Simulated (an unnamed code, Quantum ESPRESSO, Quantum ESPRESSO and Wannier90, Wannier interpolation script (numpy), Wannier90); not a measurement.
## free-standing triangular Re monolayer, spacing 2.74 A: intrinsic Hall effects

Aim: the intrinsic anomalous Hall and Nernst conductivities of free-standing triangular Re monolayer, spacing 2.74 A, and how far they are converged.

Program: Quantum ESPRESSO and Wannier90. Level of theory: PBE, plane waves, spinors with spin–orbit coupling; Wannier interpolation. Results are calculated unless marked as measured.

This is a report of a sequence of runs, with most program output left out.

**1. The structure**

The cell holds 1 atom: 1 Re. Its edges and angles: a = 2.740 Å, b = 2.740 Å, c = 14.000 Å, α = 90.0°, β = 90.0°, γ = 120.0°. model lattice. Vacuum lies along c.

 

**2. The state with spin–orbit coupling**

Anomalous and spin Hall currents need spin–orbit coupling here, so the states are spinors from the start. The run fixes the density and the energy scale for the windows of the Wannier step. With the coupling on, the direction of the moments lowers the symmetry and decides which components may be finite.

Starting order: parallel moments, majority spin along (0.00, 0.00, 1.00).

Input file scf.in:

```
&control
  calculation = 'scf', prefix = 'w', outdir = './tmp', pseudo_dir = './pseudo'
/
&system
  ibrav = 0, nat = 1, ntyp = 1
  ecutwfc = 61
  occupations = 'smearing', smearing = 'fd', degauss = 0.003675
  nbnd = 29
  noncolin = .true., lspinorb = .true.
  starting_magnetization(1) = 0.100, angle1(1) = 0.0000, angle2(1) = 0.0000
/
&electrons
  conv_thr = 1e-09, mixing_beta = 0.4, mixing_mode = 'plain', electron_maxstep = 100
/
CELL_PARAMETERS angstrom
 2.74000000 0.00000000 0.00000000
 -1.37000000 2.37291000 0.00000000
 0.00000000 0.00000000 14.00000000
ATOMIC_SPECIES
 Re 1.0 Re.upf
ATOMIC_POSITIONS crystal
 Re 0.00000000 0.00000000 0.50000000
K_POINTS automatic
 9 9 1 0 0 0
```

Command:

```console
OMP_NUM_THREADS=1 mpirun -n 2 pw.x -nk 2 -in scf.in > scf.out
```

Run time: 35 s. Hardware: 2 MPI ranks of Arm Neoverse V2, shared host.

This step gave:

| Quantity | Value |
| --- | --- |
| Fermi energy | -0.7425 eV |
| magnetization | 0, 0, 0.37 μB |
| absolute magnetization | 0.38 μB |

Spin moment in the sphere by atom:

```
atom  x (μB)  y (μB)  z (μB)   size
 Re1   0.000   0.000   0.248  0.248
```

The largest moment ends at 0.25 μB, far under the largest typed one.

**3. Reference path**

A path that lies mostly off the mesh serves as the test of the interpolation.

Input file bands.in:

```
&control
  calculation = 'bands', prefix = 'w', outdir = './tmp', pseudo_dir = './pseudo', verbosity = 'low'
/
&system
  ibrav = 0, nat = 1, ntyp = 1
  ecutwfc = 61
  occupations = 'smearing', smearing = 'fd', degauss = 0.003675
  nbnd = 29
  noncolin = .true., lspinorb = .true.
  starting_magnetization(1) = 0.100, angle1(1) = 0.0000, angle2(1) = 0.0000
/
&electrons
  conv_thr = 1e-09, mixing_beta = 0.4, mixing_mode = 'plain', electron_maxstep = 100, diago_full_acc = .true.
/
CELL_PARAMETERS angstrom
 2.74000000 0.00000000 0.00000000
 -1.37000000 2.37291000 0.00000000
 0.00000000 0.00000000 14.00000000
ATOMIC_SPECIES
 Re 1.0 Re.upf
ATOMIC_POSITIONS crystal
 Re 0.00000000 0.00000000 0.50000000
K_POINTS crystal_b
4
 0.00000000 0.00000000 0.00000000 10
 0.49999997 0.00000004 0.00000000 10
 0.33333331 0.33333340 0.00000000 10
 0.00000000 0.00000000 0.00000000 10
```

Command:

```console
OMP_NUM_THREADS=1 mpirun -n 2 pw.x -nk 2 -in bands.in > bands.out
```

Wall time 51 s (2 MPI ranks); 1.7 min of CPU time.

**4. States on the Wannier mesh**

This interface needs every point of a uniform mesh, without symmetry, and many empty states for the outer window.

Input file nscf.in:

```
&control
  calculation = 'nscf', prefix = 'w', outdir = './tmp', pseudo_dir = './pseudo', verbosity = 'low'
/
&system
  ibrav = 0, nat = 1, ntyp = 1
  ecutwfc = 61
  occupations = 'smearing', smearing = 'fd', degauss = 0.003675
  nbnd = 89
  noncolin = .true., lspinorb = .true.
  starting_magnetization(1) = 0.100, angle1(1) = 0.0000, angle2(1) = 0.0000
  nosym = .true., noinv = .true.
/
&electrons
  conv_thr = 1e-09, mixing_beta = 0.4, mixing_mode = 'plain', electron_maxstep = 100, diago_full_acc = .true.
/
CELL_PARAMETERS angstrom
 2.74000000 0.00000000 0.00000000
 -1.37000000 2.37291000 0.00000000
 0.00000000 0.00000000 14.00000000
ATOMIC_SPECIES
 Re 1.0 Re.upf
ATOMIC_POSITIONS crystal
 Re 0.00000000 0.00000000 0.50000000
K_POINTS crystal
36
 0.0000000000 0.0000000000 0.0000000000 0.02777778
 0.0000000000 0.1666666667 0.0000000000 0.02777778
 0.0000000000 0.3333333333 0.0000000000 0.02777778
 ... (the rest of the uniform mesh)
```

Command:

```console
OMP_NUM_THREADS=1 mpirun -n 2 pw.x -nk 2 -in nscf.in > nscf.out
```

Wall time 4.2 min (2 MPI ranks).

**5. The interface to Wannier90**

Overlaps between neighbouring points give spreads and the position operator; the spin matrices serve the spin current.

Input file pw2wan.in:

```
&inputpp
  outdir = './tmp', prefix = 'w', seedname = 'w'
  write_mmn = .true., write_amn = .true., write_spn = .true., spn_formatted = .true.
/
```

Command:

```console
OMP_NUM_THREADS=1 mpirun -n 2 pw2wannier90.x -in pw2wan.in > pw2wannier90.out
```

It took 34 s on 2 MPI ranks.

**6. Wannier90**

The subspace is chosen for smoothness across the zone with the frozen states kept; with no localisation steps the functions are the projections of the trial orbitals on that subspace.

Input file w.win:

```
num_wann = 18
num_bands = 81
exclude_bands = 1-8
dis_win_max = 30.6
dis_froz_max = 2.26
dis_num_iter = 100
dis_conv_tol = 1e-7
dis_mix_ratio = 0.8
num_iter = 0
conv_tol = 1e-6
conv_window = 4
num_print_cycles = 50
guiding_centres = true
spinors = true
spn_formatted = true
write_u_matrices = true
begin projections
f=0.000000,0.000000,0.500000:s;p;d
end projections
begin unit_cell_cart
ang
 2.74000000 0.00000000 0.00000000
 -1.37000000 2.37291000 0.00000000
 0.00000000 0.00000000 14.00000000
end unit_cell_cart
begin atoms_frac
Re 0.00000000 0.00000000 0.50000000
end atoms_frac
mp_grid = 6 6 1
begin kpoints
 0.0000000000 0.0000000000 0.0000000000
 0.0000000000 0.1666666667 0.0000000000
 0.0000000000 0.3333333333 0.0000000000
 ... (the rest of the uniform mesh)
end kpoints
```

Command:

```console
OMP_NUM_THREADS=1 mpirun -n 2 wannier90.x w > wannier90.out
```

Wannier90's subspace iteration was stopped at its cap, which is common practice; the check of the interpolation is the first test of the model.

This step gave:

```yaml
gauge_invariant_spread: 18.59 Å²
diagonal_spread: 0.001145 Å²
off_diagonal_spread: 12.33 Å²
total_spread: 30.92 Å²
```

**7. Check of the interpolation**

Before any sum the model is held against the path.

Input file w.win:

```
(the same file with)
geninterp = true
```

Command:

```console
OMP_NUM_THREADS=1 postw90.x w > geninterp.out
```

Elapsed: 0.53 s, on 1 MPI rank.

Wannier model against the run's bands. The electronic bands at the labelled points (eV, zero at the Fermi level; # counts the bands kept):

```
  point     #5     #6     #7     #8    #9   #10   #11   #12
      Γ  -1.20  -1.11  -0.41  -0.31  0.72  0.94  2.08  2.28
halfway  -1.49  -1.42  -0.83  -0.41  1.35  1.40  1.90  2.04
      M   0.10   0.66   1.39   1.51  2.60  2.67  4.61  4.73
halfway  -0.01   0.03   0.46   0.67  0.72  1.00  7.04  7.13
      K  -1.51  -1.45  -1.04  -0.96  0.50  1.10  7.49  7.66
halfway  -1.72  -1.61  -0.77  -0.25  1.30  1.47  2.51  2.61
      Γ  -1.20  -1.11  -0.41  -0.31  0.72  0.94  2.08  2.28
```

The same for DFT:

```
point     #5     #6     #7     #8    #9   #10   #11   #12
    Γ  -1.20  -1.11  -0.41  -0.31  0.72  0.94  2.08  2.28
    M   0.10   0.66   1.39   1.51  2.60  2.67  4.61  4.73
    K  -1.51  -1.45  -1.04  -0.96  0.50  1.10  7.41  7.58
    Γ  -1.20  -1.11  -0.41  -0.31  0.72  0.94  2.08  2.28
```

Numbers from this step:

```yaml
miss_along_the_path_near_the_fermi_energy_r_m_s: 0.0208 eV
miss_along_the_path_near_the_fermi_energy_largest: 0.0953 eV
```

**8. Hall conductivity by postw90**

postw90 sums the same curvature point by point at zero temperature, here on a coarse mesh as a check of size and sign.

Input file w.win:

```
(the same file with)
berry = true
berry_task = ahc
berry_kmesh = 66 66 1
fermi_energy_min = -1.7425
fermi_energy_max = 0.2575
fermi_energy_step = 0.1
```

Command:

```console
OMP_NUM_THREADS=1 mpirun -n 2 postw90.x w > ahc.out
```

T = 0 K, mesh [66, 66, 1]. The anomalous Hall conductivity, xy by shift of the Fermi energy, zero at the Fermi energy typed for the model:

```
shift of the Fermi energy (eV)  anomalous Hall conductivity, xy (e²/h)
                        -1.000                                  -0.189
                        -0.900                                  -0.129
                        -0.800                                  -0.617
                        -0.700                                  -0.777
                        -0.600                                  -0.287
                        -0.500                                  -0.205
                        -0.400                                  -0.467
                        -0.300                                  -0.492
                        -0.200                                  -0.764
                        -0.100                                  -0.733
                         0.000                                   -1.99
                         0.100                                    0.38
                         0.200                                    1.05
                         0.300                                    2.12
                         0.400                                    2.37
                         0.500                                    2.01
                         0.600                                   0.832
                         0.700                                   0.309
                         0.800                                   0.035
                         0.900                                  -0.338
                         1.000                                  -0.867
```

The scan is centred on the Fermi energy typed for the model. At zero temperature and on this coarse mesh it is a rough check: at zero shift it gives -1.994 against -0.263 from the script's dense sum, whose Fermi energy is moved by +54 meV.

[end of part 1 of 2]

[Logs and program files are shortened in this print: banners, set-up blocks, solver, clock and traceback lines can be left out without a mark of their own.]

[Logs are printed without paths, hosts, clocks, repeated set-up lines and the standing remarks that a program may print on its own settings, such as how far it seeks lower states.]

[Hosts, paths, dates, database ids (printed as entryN), source tags and the programs' standing remarks are cut or masked in the printed files.]

[Where a cell is said to come from a database of computed structures, the database is the Materials Project.]

[Lattice constants of own cells that a recipe calls measured were typed without a cited source.]

[This study's Quantum ESPRESSO runs used version 7.5.]
